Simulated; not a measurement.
# Ti2NO2 MXene monolayer in a perpendicular field, part 2 of 2

Aim: how the Ti2NO2 MXene monolayer screens a field along its normal, and what the field does to its bands. A positive field points along +c.

Plane-wave DFT, PBE-D3(BJ), built-in PAW (set soft_1); PAW set soft_1.

So far. Step 2 (Relaxing the slab): The lattice constant a goes from 3.029 to 2.977 Å.

### 3. Single point, field 0

A sawtooth potential applies the field, turning back in the middle of the vacuum. With the dipole correction the typed value is the field outside the slab. The induced dipole is small, so the SCF threshold is tight.

The cell differs from the one that the last finished run ended in (c 40.416 → 22.425 Å).

input.yaml

```yaml
crystal:
  lattice:
    - [2.9774000378, 0.0, 0.0]
    - [-1.4887000189, 2.57850407, 0.0]
    - [0.0, 0.0, 22.4246897744]
  atoms:
    - { symbol: O, position: [0.3333333333, 0.6666666667, 0.4013433448] }
    - { symbol: Ti, position: [0.6666666667, 0.3333333333, 0.4437391914] }
    - { symbol: "N", position: [0.0, 0.0, 0.5] }
    - { symbol: Ti, position: [0.3333333333, 0.6666666667, 0.5562608086] }
    - { symbol: O, position: [0.6666666667, 0.3333333333, 0.5986566552] }
kpoints:
  mp_grid: { grid: [18, 18, 1] }
  band_path:
    path: [[0, 0, 0], [0.5, 0, 0], [0.33333333, 0.33333333, 0], [0, 0, 0]]
    npoints: 16
hamiltonian:
  xc: pbe
  dispersion: d3bj
  pseudopotentials: { kind: paw, paw: { folder: soft_1 } }
scf:
  occupations: { method: fermi_dirac, width: 0.02585 }
  convergence: { dr2_threshold: 1.0e-10 }
efield:
  axis: 3
  dipole_correction: true
  ramp_position: 0.97
  ramp_width: 0.06
  amplitude: 0
output:
  dos: { projected: true, e_range: [-6, 5] }
  write_potential: true
  write_density: true
  volumetric_format: npy
  elf: true
```

Command:

```console
> dft run input.yaml --threads 2 --pin off --max-ram 3072MiB --backend cpu --events-out ev --progress --plain --runs-dir out
```

Numbers of over 12 decimals in the logs are rounded to 6 here.

What it wrote:

```text
[...]
Crystal: 5 atoms, lattice volume = 172.160 Å³
Basis set: ecut = 420 eV, 3279 PW (Γ)
Bands: 26, of which v1, the nominal top of the filled ones, is band 21 counted from 1 (20 counted from 0)
Symmetry: 6 space group operations
k-points: 37 of 324 (time reversal used)
[...]
SCF iter   1: F=—  HF=-6533.016461 eV  |F-HF|=—  |Δ(HF+E_count)|=         —  Δρ=1.20e-1  dr2=2.72e1  ethr=3.10e-3  p=0.000 e·Å  D=5.24e-14 V/Å  ΔV_dip=-0.00 eV  dr2_dipole=4.93e-8  V_vac-E_F(+/−)=7.72/7.72 eV  ⟨swp⟩=8.2  Hψ=5096  notcnv=0
efield: sawtooth ramp at fractional position 0.9700 (set: `efield.ramp_position`, or a place that a band, a saddle search or an elastic batch's reference lends), width 0.0600; the density the first Hamiltonian is built on has a dipole p = 0.000 e·Å; the dipole correction subtracts the counter field D = 5.24e-14 V/Å, which shifts the + side's vacuum level by -0.00 eV against the − side's; the planar-averaged density in the ramp window peaks in size at 2.0e-7 e/Å³
[...]
SCF iter   2: F=—  HF=-6530.526431 eV  |F-HF|=—  |Δ(HF+E_count)|=    2.49e0  Δρ=1.25e-1  dr2=2.43e1  ethr=3.10e-3  p=-0.000 e·Å  D=-6.37e-5 V/Å  ΔV_dip=0.00 eV  dr2_dipole=1.14e-5  V_vac-E_F(+/−)=4.16/4.16 eV  ⟨swp⟩=4.9  Hψ=3035  notcnv=0  defer=33
[...]
SCF iter  12: F=-6526.459832 eV  HF=-6526.459832 eV  |F-HF|=2.09e-11  |Δ(HF+E_count)|=  9.09e-12  Δρ=1.78e-7  dr2=8.22e-11  ethr=1.00e-12  p=-0.000 e·Å  D=-1.05e-7 V/Å  ΔV_dip=0.00 eV  dr2_dipole=6.40e-12  V_vac-E_F(+/−)=5.79/5.79 eV  ⟨swp⟩=8.0  Hψ=4263  notcnv=0
SCF 1 converged in 12 iterations: F = -6526.459832 eV  dr2 = 8.22e-11
[...]
NSCF: frozen V_eff on 49 k-points
efield: sawtooth ramp at fractional position 0.9700 (kept from the solve that this one continues, or follows in the run), width 0.0600; the density the first Hamiltonian is built on has a dipole p = -0.000 e·Å; the dipole correction subtracts the counter field D = -1.05e-7 V/Å, which shifts the + side's vacuum level by +0.00 eV against the − side's; the planar-averaged density in the ramp window peaks in size at 1.5e-7 e/Å³
[...]
SCF converged after 12 iterations
Free energy (F): -6526.459832 eV
[...]
Internal energy: -6526.452907 eV  (E = F + TS)
E sigma→0 (E₀):  -6526.456370 eV
Entropy (-TS):   -0.006925 eV (-1.385 meV/atom)
Fermi energy:    -0.239237 eV
Dipole field:    D = 0.000004 V/Å  (p = 0.000003 e·Å, saw-weighted, corrected)
Work function:   Φ+ = 5.7885 eV   Φ− = 5.7887 eV
Levels:          The Fermi level and band energies are counted from a zero that moves with the ramp; work functions are not
[...]
--- Band table (eV; the first three rows and the last of 37) ---
  k-point 0: bands = [... 17 lower, -3.0291, -2.5039, -2.5039, -0.2070, -0.2070, 0.5475, 0.7372, 0.7372, ... 1 higher]
  k-point 1: bands = [... 17 lower, -2.9433, -2.7477, -2.6215, -0.1420, -0.0817, 0.4236, 0.7424, 0.9020, ... 1 higher]
  k-point 2: bands = [... 17 lower, -3.3539, -2.8971, -2.7774, -0.1490, 0.1957, 0.4388, 0.7876, 1.1161, ... 1 higher]
  k-point 36: bands = [... 17 lower, -4.6356, -4.0431, -4.0431, 0.3531, 0.7710, 0.7710, 1.5750, 1.7039, ... 1 higher]
```

The job ended after 25 s (2 threads of Arm Neoverse V1, shared host; peak memory 0.46 GiB; 49 s of CPU time).

This step gave:

```
energy at zero smearing   : -6526.4564 eV
work function, upper face : 5.789 eV
dipole along the normal   : 3.39e-6 e·Å
```

Running mean over a fixed 2.5 Å (it still follows the layers) of the planar mean; the ramp of the sawtooth is left out. Electron's electrostatic potential energy less the Fermi level against z:

```csv
z (Å),electron's electrostatic potential energy less the Fermi level (eV)
3.0,5.79
3.5,5.79
4.0,5.79
4.5,5.79
5.0,5.79
5.5,5.79
6.0,5.78
6.5,5.75
7.0,5.58
7.5,4.39
8.0,1.54
8.5,-2.30
9.0,-6.26
9.5,-9.27
10.0,-11.1
10.5,-11.2
11.0,-10.8
11.5,-10.8
12.0,-11.2
12.5,-10.9
13.0,-8.90
13.5,-5.69
14.0,-1.70
14.5,2.07
15.0,4.68
15.5,5.63
16.0,5.76
16.5,5.78
17.0,5.79
17.5,5.79
18.0,5.79
18.5,5.79
19.0,5.79
```

The density of states has structure finer than the step of the table below, so its rows give means over 0.2 eV, whole bins alone (the curve runs from -6 to 1.64 eV). Peaks (eV: height): -5.75: 19.3, -5.59: 9.44, -5.28: 21.2, -4.48: 17.8, -3.96: 9.99, -3.33: 22.1, 1.06: 16.7.

The density of states by energy, zero at the Fermi level; means over each step:

```csv
energy (eV),density of states (states/eV a cell)
-5.8,6.13
-5.6,5.55
-5.4,4.39
-5.2,7.67
-5.0,4.06
-4.8,2.87
-4.6,5.74
-4.4,5.73
-4.2,3.35
-4.0,6.14
-3.8,3.42
-3.6,3.70
-3.4,6.24
-3.2,1.80
-3.0,1.28
-2.8,1.25
-2.6,1.72
-2.4,0.592
-2.2,0.0138
-2.0,0
-1.8,0
-1.6,0
-1.4,0
-1.2,0
-1.0,0
-0.8,0
-0.6,0
-0.4,0.979
-0.2,2.25
0.0,3.69
0.2,2.26
0.4,1.31
0.6,1.69
0.8,1.79
1.0,7.90
1.2,6.58
1.4,5.12
```

Projected DOS per atom over height of the atomic layer and energy from the Fermi level. Layers: O Ti N Ti O from below.

Ten even steps from '0' (0.00 states/eV) to '9' (3.31 states/eV), each cell a mean:
```
06060
09090
02020
01010
03030
02020
00000
00000
00000
00000
00000
00000
10101
00100
30403
30203
41214
71017
31013
42424
32223
42324
```
Columns: height of the atomic layer (Å) from 9 to 13.4 (not evenly spaced); rows upwards: energy from the Fermi level (eV) from -5.96 to 1.6.

Electronic bands along the path, in eV, zero at the Fermi level:

```csv
point,band 17,band 18,band 19,band 20,band 21,band 22,band 23,band 24
Γ,-4.93,-2.79,-2.26,-2.26,0.03,0.03,0.79,0.98
halfway,-4.73,-4.08,-3.34,-2.85,-0.18,0.90,1.12,1.61
M,-4.49,-4.49,-3.44,-3.34,-0.43,1.03,1.63,1.88
halfway,-4.49,-4.30,-3.93,-3.38,0.12,1.06,1.35,1.81
K,-4.40,-4.40,-3.80,-3.80,0.59,1.01,1.01,1.81
halfway,-4.51,-3.96,-3.90,-2.97,0.07,0.88,1.38,1.41
Γ,-4.93,-2.79,-2.26,-2.26,0.03,0.03,0.79,0.98
```

Electrostatic potential energy in the ca plane at fractional y = 0.333, with atoms of Ti and O within 0.2 Å of it. With pseudopotentials it is smooth inside the atoms' cores, unlike the true potential.

Ten even steps from '0' (-39 eV) to '9' (6 eV), each cell a mean:
```
99999999999999999999863125788777668999999999
99999999999999999999740001688885003999999999
99999999999999999999730001688884002899999999
99999999999999999999840002688886114999999999
99999999999999999999874236788777778999999999
99999999999999999999987778887655789999999999
99999999999999999999988888887545789999999999
99999999999999999999987677887656789999999999
```
Columns run along c (16.0 Å, from fractional 0.07 to 0.78 of the cell; values clipped at the 3rd and 97th percentile), rows up along a (3.0 Å). Atoms in or near the plane, at fractional coordinates: Ti at (0.44, 0.67), O at (0.60, 0.67).

Valence density in the ca plane at fractional y = 0.333, with atoms of Ti and O within 0.2 Å of it. It is the smooth field of the valence electrons, not physical close to the nuclei.

Values in units of 1e0 e/Å³, 5 rows by 16 columns, each cell a mean:
```
0.0 0.0 0.0 0.0 0.0 0.0 0.3 3.0 0.5 0.2 1.2 1.1 0.0 0.0 0.0 0.0
0.0 0.0 0.0 0.0 0.0 0.0 0.7 9.0 1.1 0.2 3.2 3.6 0.1 0.0 0.0 0.0
0.0 0.0 0.0 0.0 0.0 0.0 0.3 3.0 0.5 0.2 1.2 1.2 0.0 0.0 0.0 0.0
0.0 0.0 0.0 0.0 0.0 0.1 0.4 0.3 0.5 0.5 0.4 0.1 0.0 0.0 0.0 0.0
0.0 0.0 0.0 0.0 0.0 0.1 0.4 0.3 0.5 0.5 0.4 0.1 0.0 0.0 0.0 0.0
```
Columns run along c (16.0 Å, from fractional 0.12 to 0.83 of the cell), rows up along a (3.0 Å). Atoms in or near the plane, at fractional coordinates: Ti at (0.44, 0.67), O at (0.60, 0.67).

ELF in the ca plane at fractional y = 0.333, with atoms of Ti and O within 0.2 Å of it. It is the smooth field of the valence electrons, not physical close to the nuclei.

Values, 5 rows by 16 columns, each cell a mean:
```
0.00 0.00 0.00 0.00 0.00 0.00 0.05 0.17 0.53 0.27 0.18 0.53 0.75 0.24 0.01 0.00
0.00 0.00 0.00 0.00 0.00 0.00 0.01 0.17 0.68 0.34 0.15 0.62 0.70 0.36 0.02 0.00
0.00 0.00 0.00 0.00 0.00 0.00 0.05 0.17 0.53 0.27 0.18 0.53 0.75 0.24 0.01 0.00
0.00 0.00 0.00 0.00 0.00 0.01 0.20 0.58 0.20 0.50 0.29 0.15 0.22 0.03 0.00 0.00
0.00 0.00 0.00 0.00 0.00 0.01 0.20 0.58 0.20 0.50 0.30 0.15 0.22 0.03 0.00 0.00
```
Columns run along c (16.0 Å, from fractional 0.07 to 0.78 of the cell), rows up along a (3.0 Å). Atoms in or near the plane, at fractional coordinates: Ti at (0.44, 0.67), O at (0.60, 0.67).

The work function of the upper face is 5.79 eV.

### 4. Atoms held, field 0.1 V/Å

Changes to input.yaml since step 3:

```diff
@@ -26,7 +26,6 @@
   dipole_correction: true
-  ramp_position: 0.97
-  ramp_width: 0.06
-  amplitude: 0
+  ramp_position: 0.9269
+  ramp_width: 0.1463
+  amplitude: 0.1
 output:
-  dos: { projected: true, e_range: [-6, 5] }
   write_potential: true
@@ -34,2 +33 @@
   volumetric_format: npy
-  elf: true
```

What it wrote:

```text
[...]
Crystal: 5 atoms, lattice volume = 172.160 Å³
Basis set: ecut = 420 eV, 3279 PW (Γ)
Bands: 26, of which v1, the nominal top of the filled ones, is band 21 counted from 1 (20 counted from 0)
Symmetry: 6 space group operations
k-points: 37 of 324 (time reversal used)
[...]
k-point 0: bands = [... 17 lower, -3.0294, -2.5042, -2.5042, -0.2073, -0.2073, 0.5472, 0.7370, 0.7370, ... 1 higher]
  k-point 1: bands = [... 17 lower, -2.9436, -2.7480, -2.6218, -0.1423, -0.0819, 0.4233, 0.7421, 0.9017, ... 1 higher]
  k-point 2: bands = [... 17 lower, -3.3541, -2.8974, -2.7776, -0.1493, 0.1954, 0.4385, 0.7874, 1.1158, ... 1 higher]
  k-point 36: bands = [... 17 lower, -4.6286, -4.0529, -4.0336, 0.3528, 0.7678, 0.7737, 1.5748, 1.7007, ... 1 higher]
[key lines of the parts left out:]
SCF converged after 13 iterations
Free energy (F): -6526.460993 eV
Fermi energy:    -0.239528 eV
Dipole field:    D = 0.024392 V/Å  (p = 0.023207 e·Å, saw-weighted, corrected)
```

It took 25 s on 2 threads; peak memory 0.44 GiB; 49 s of CPU time.

The dipole is 0.0232 e·Å.

### 5. Single point, field -0.1 V/Å

Changes to input.yaml since step 4:

```diff
@@ -28,3 +28,3 @@
   ramp_width: 0.1463
-  amplitude: 0.1
+  amplitude: -0.1
 output:
```

What it wrote:

```text
[...]
Crystal: 5 atoms, lattice volume = 172.160 Å³
Basis set: ecut = 420 eV, 3279 PW (Γ)
Bands: 26, of which v1, the nominal top of the filled ones, is band 21 counted from 1 (20 counted from 0)
Symmetry: 6 space group operations
k-points: 37 of 324 (time reversal used)
[...]
k-point 0: bands = [... 17 lower, -3.0292, -2.5041, -2.5041, -0.2071, -0.2071, 0.5473, 0.7371, 0.7371, ... 1 higher]
  k-point 1: bands = [... 17 lower, -2.9434, -2.7478, -2.6216, -0.1421, -0.0818, 0.4235, 0.7423, 0.9019, ... 1 higher]
  k-point 2: bands = [... 17 lower, -3.3540, -2.8972, -2.7775, -0.1491, 0.1956, 0.4386, 0.7875, 1.1160, ... 1 higher]
  k-point 36: bands = [... 17 lower, -4.6284, -4.0527, -4.0334, 0.3530, 0.7680, 0.7739, 1.5749, 1.7009, ... 1 higher]
[key lines of the parts left out:]
SCF converged after 13 iterations
Free energy (F): -6526.460993 eV
Fermi energy:    -0.239359 eV
Dipole field:    D = -0.024392 V/Å  (p = -0.023206 e·Å, saw-weighted, corrected)
```

Run time: 25 s. Hardware: 2 threads; peak memory 0.44 GiB.

The dipole is -0.0232 e·Å.

### 6. Response, atoms held

This step: plane-wave DFT, PBE-D3(BJ), built-in PAW (set soft_1); response to a field along the normal, atoms held; PAW set soft_1.

The dipoles give the slope, and the difference of two potentials shows where the field is screened.

This step gave:

| Quantity | Value |
| --- | --- |
| equivalent conductor thickness p/(ε₀AE) | 5.470 Å |
| distance between the outer atoms | 4.425 Å |

Dipole of the cell against applied field:

```csv
applied field (V/Å),dipole of the cell (e·Å)
-0.1000,-0.0232
0.0000,3.4e-6
0.1000,0.0232
```

Local field over the applied field, running mean. From the potentials at -0.1 and 0.1 V/Å; running mean over 2.5 Å. Local field over applied field against z:

```csv
z (Å),local field over applied field
4.5,1.000
5.0,1.000
5.5,0.998
6.0,0.993
6.5,0.976
7.0,0.926
7.5,0.815
8.0,0.659
8.5,0.480
9.0,0.307
9.5,0.165
10.0,0.0763
10.5,0.0347
11.0,0.0274
11.5,0.0274
12.0,0.0386
12.5,0.0862
13.0,0.183
13.5,0.332
14.0,0.507
14.5,0.685
15.0,0.835
15.5,0.936
16.0,0.980
16.5,0.994
17.0,0.999
17.5,1.000
18.0,1.000
```

Electrons, planar mean, per unit field. Induced electron density against z:

```csv
z (Å),induced electron density (e/Å³ per V/Å)
4.5,3.9e-7
5.0,1.5e-6
5.5,6.1e-6
6.0,2.4e-5
6.5,9.2e-5
7.0,3.3e-4
7.5,0.00104
8.0,0.00274
8.5,0.00371
9.0,0.00167
9.5,8.1e-4
10.0,-7.8e-5
10.5,5.7e-4
11.0,9.5e-5
11.5,-1.9e-4
12.0,-4.5e-4
12.5,4.8e-5
13.0,-0.00119
13.5,-0.00172
14.0,-0.00383
14.5,-0.00242
15.0,-8.9e-4
15.5,-2.7e-4
16.0,-7.5e-5
16.5,-2.0e-5
17.0,-4.9e-6
17.5,-1.2e-6
18.0,-3.2e-7
```

By hand: between -0.1 and 0.1 V/Å the dipole changes by 0.04641 e·Å, a slope of 0.2321 e·Å²/V. A perfect conductor of thickness t has p = ε₀AEt, so t = 180.95 × 0.2321 / 7.677 = 5.47 Å (e/ε₀ = 180.95 V·Å, A in Å²).

The induced dipole is that of a conductor 5.47 Å thick.

### 7. Results

```json
{"gap without field": "none", "work function, upper face": "5.79 eV", "equivalent conductor thickness, atoms held": "5.47 Å"}
```

The induced dipole equals that of a perfect conductor 5.47 Å thick, while the outer atoms lie 4.42 Å apart. There is no gap over 0.03 eV, with or without the field. The first relaxation ran with spin and lost its moment, and the later runs have none; other magnetic states were not tried. The MXene's terminations sit over the metal atoms of its far layer; the site over carbon or nitrogen, which some compounds prefer, was not run.

[Logs are printed without paths, hosts, clocks, repeated set-up lines and the standing remarks that a program may print on its own settings, such as how far it seeks lower states.]

[Hosts, paths, dates, database ids (printed as entryN), source tags and the programs' standing remarks are cut or masked in the printed files.]

[Maps of the electrostatic potential energy from the program leave out the sawtooth potential of an applied field or a dipole correction, so their vacuum need not be flat; planar profiles and work functions include it.]

[The density of states shown here was stored with 400 of the rows of the run's finer table, so its peaks can read low, often by over a quarter, or be missed, and its means over a window can be off by a tenth or more.]
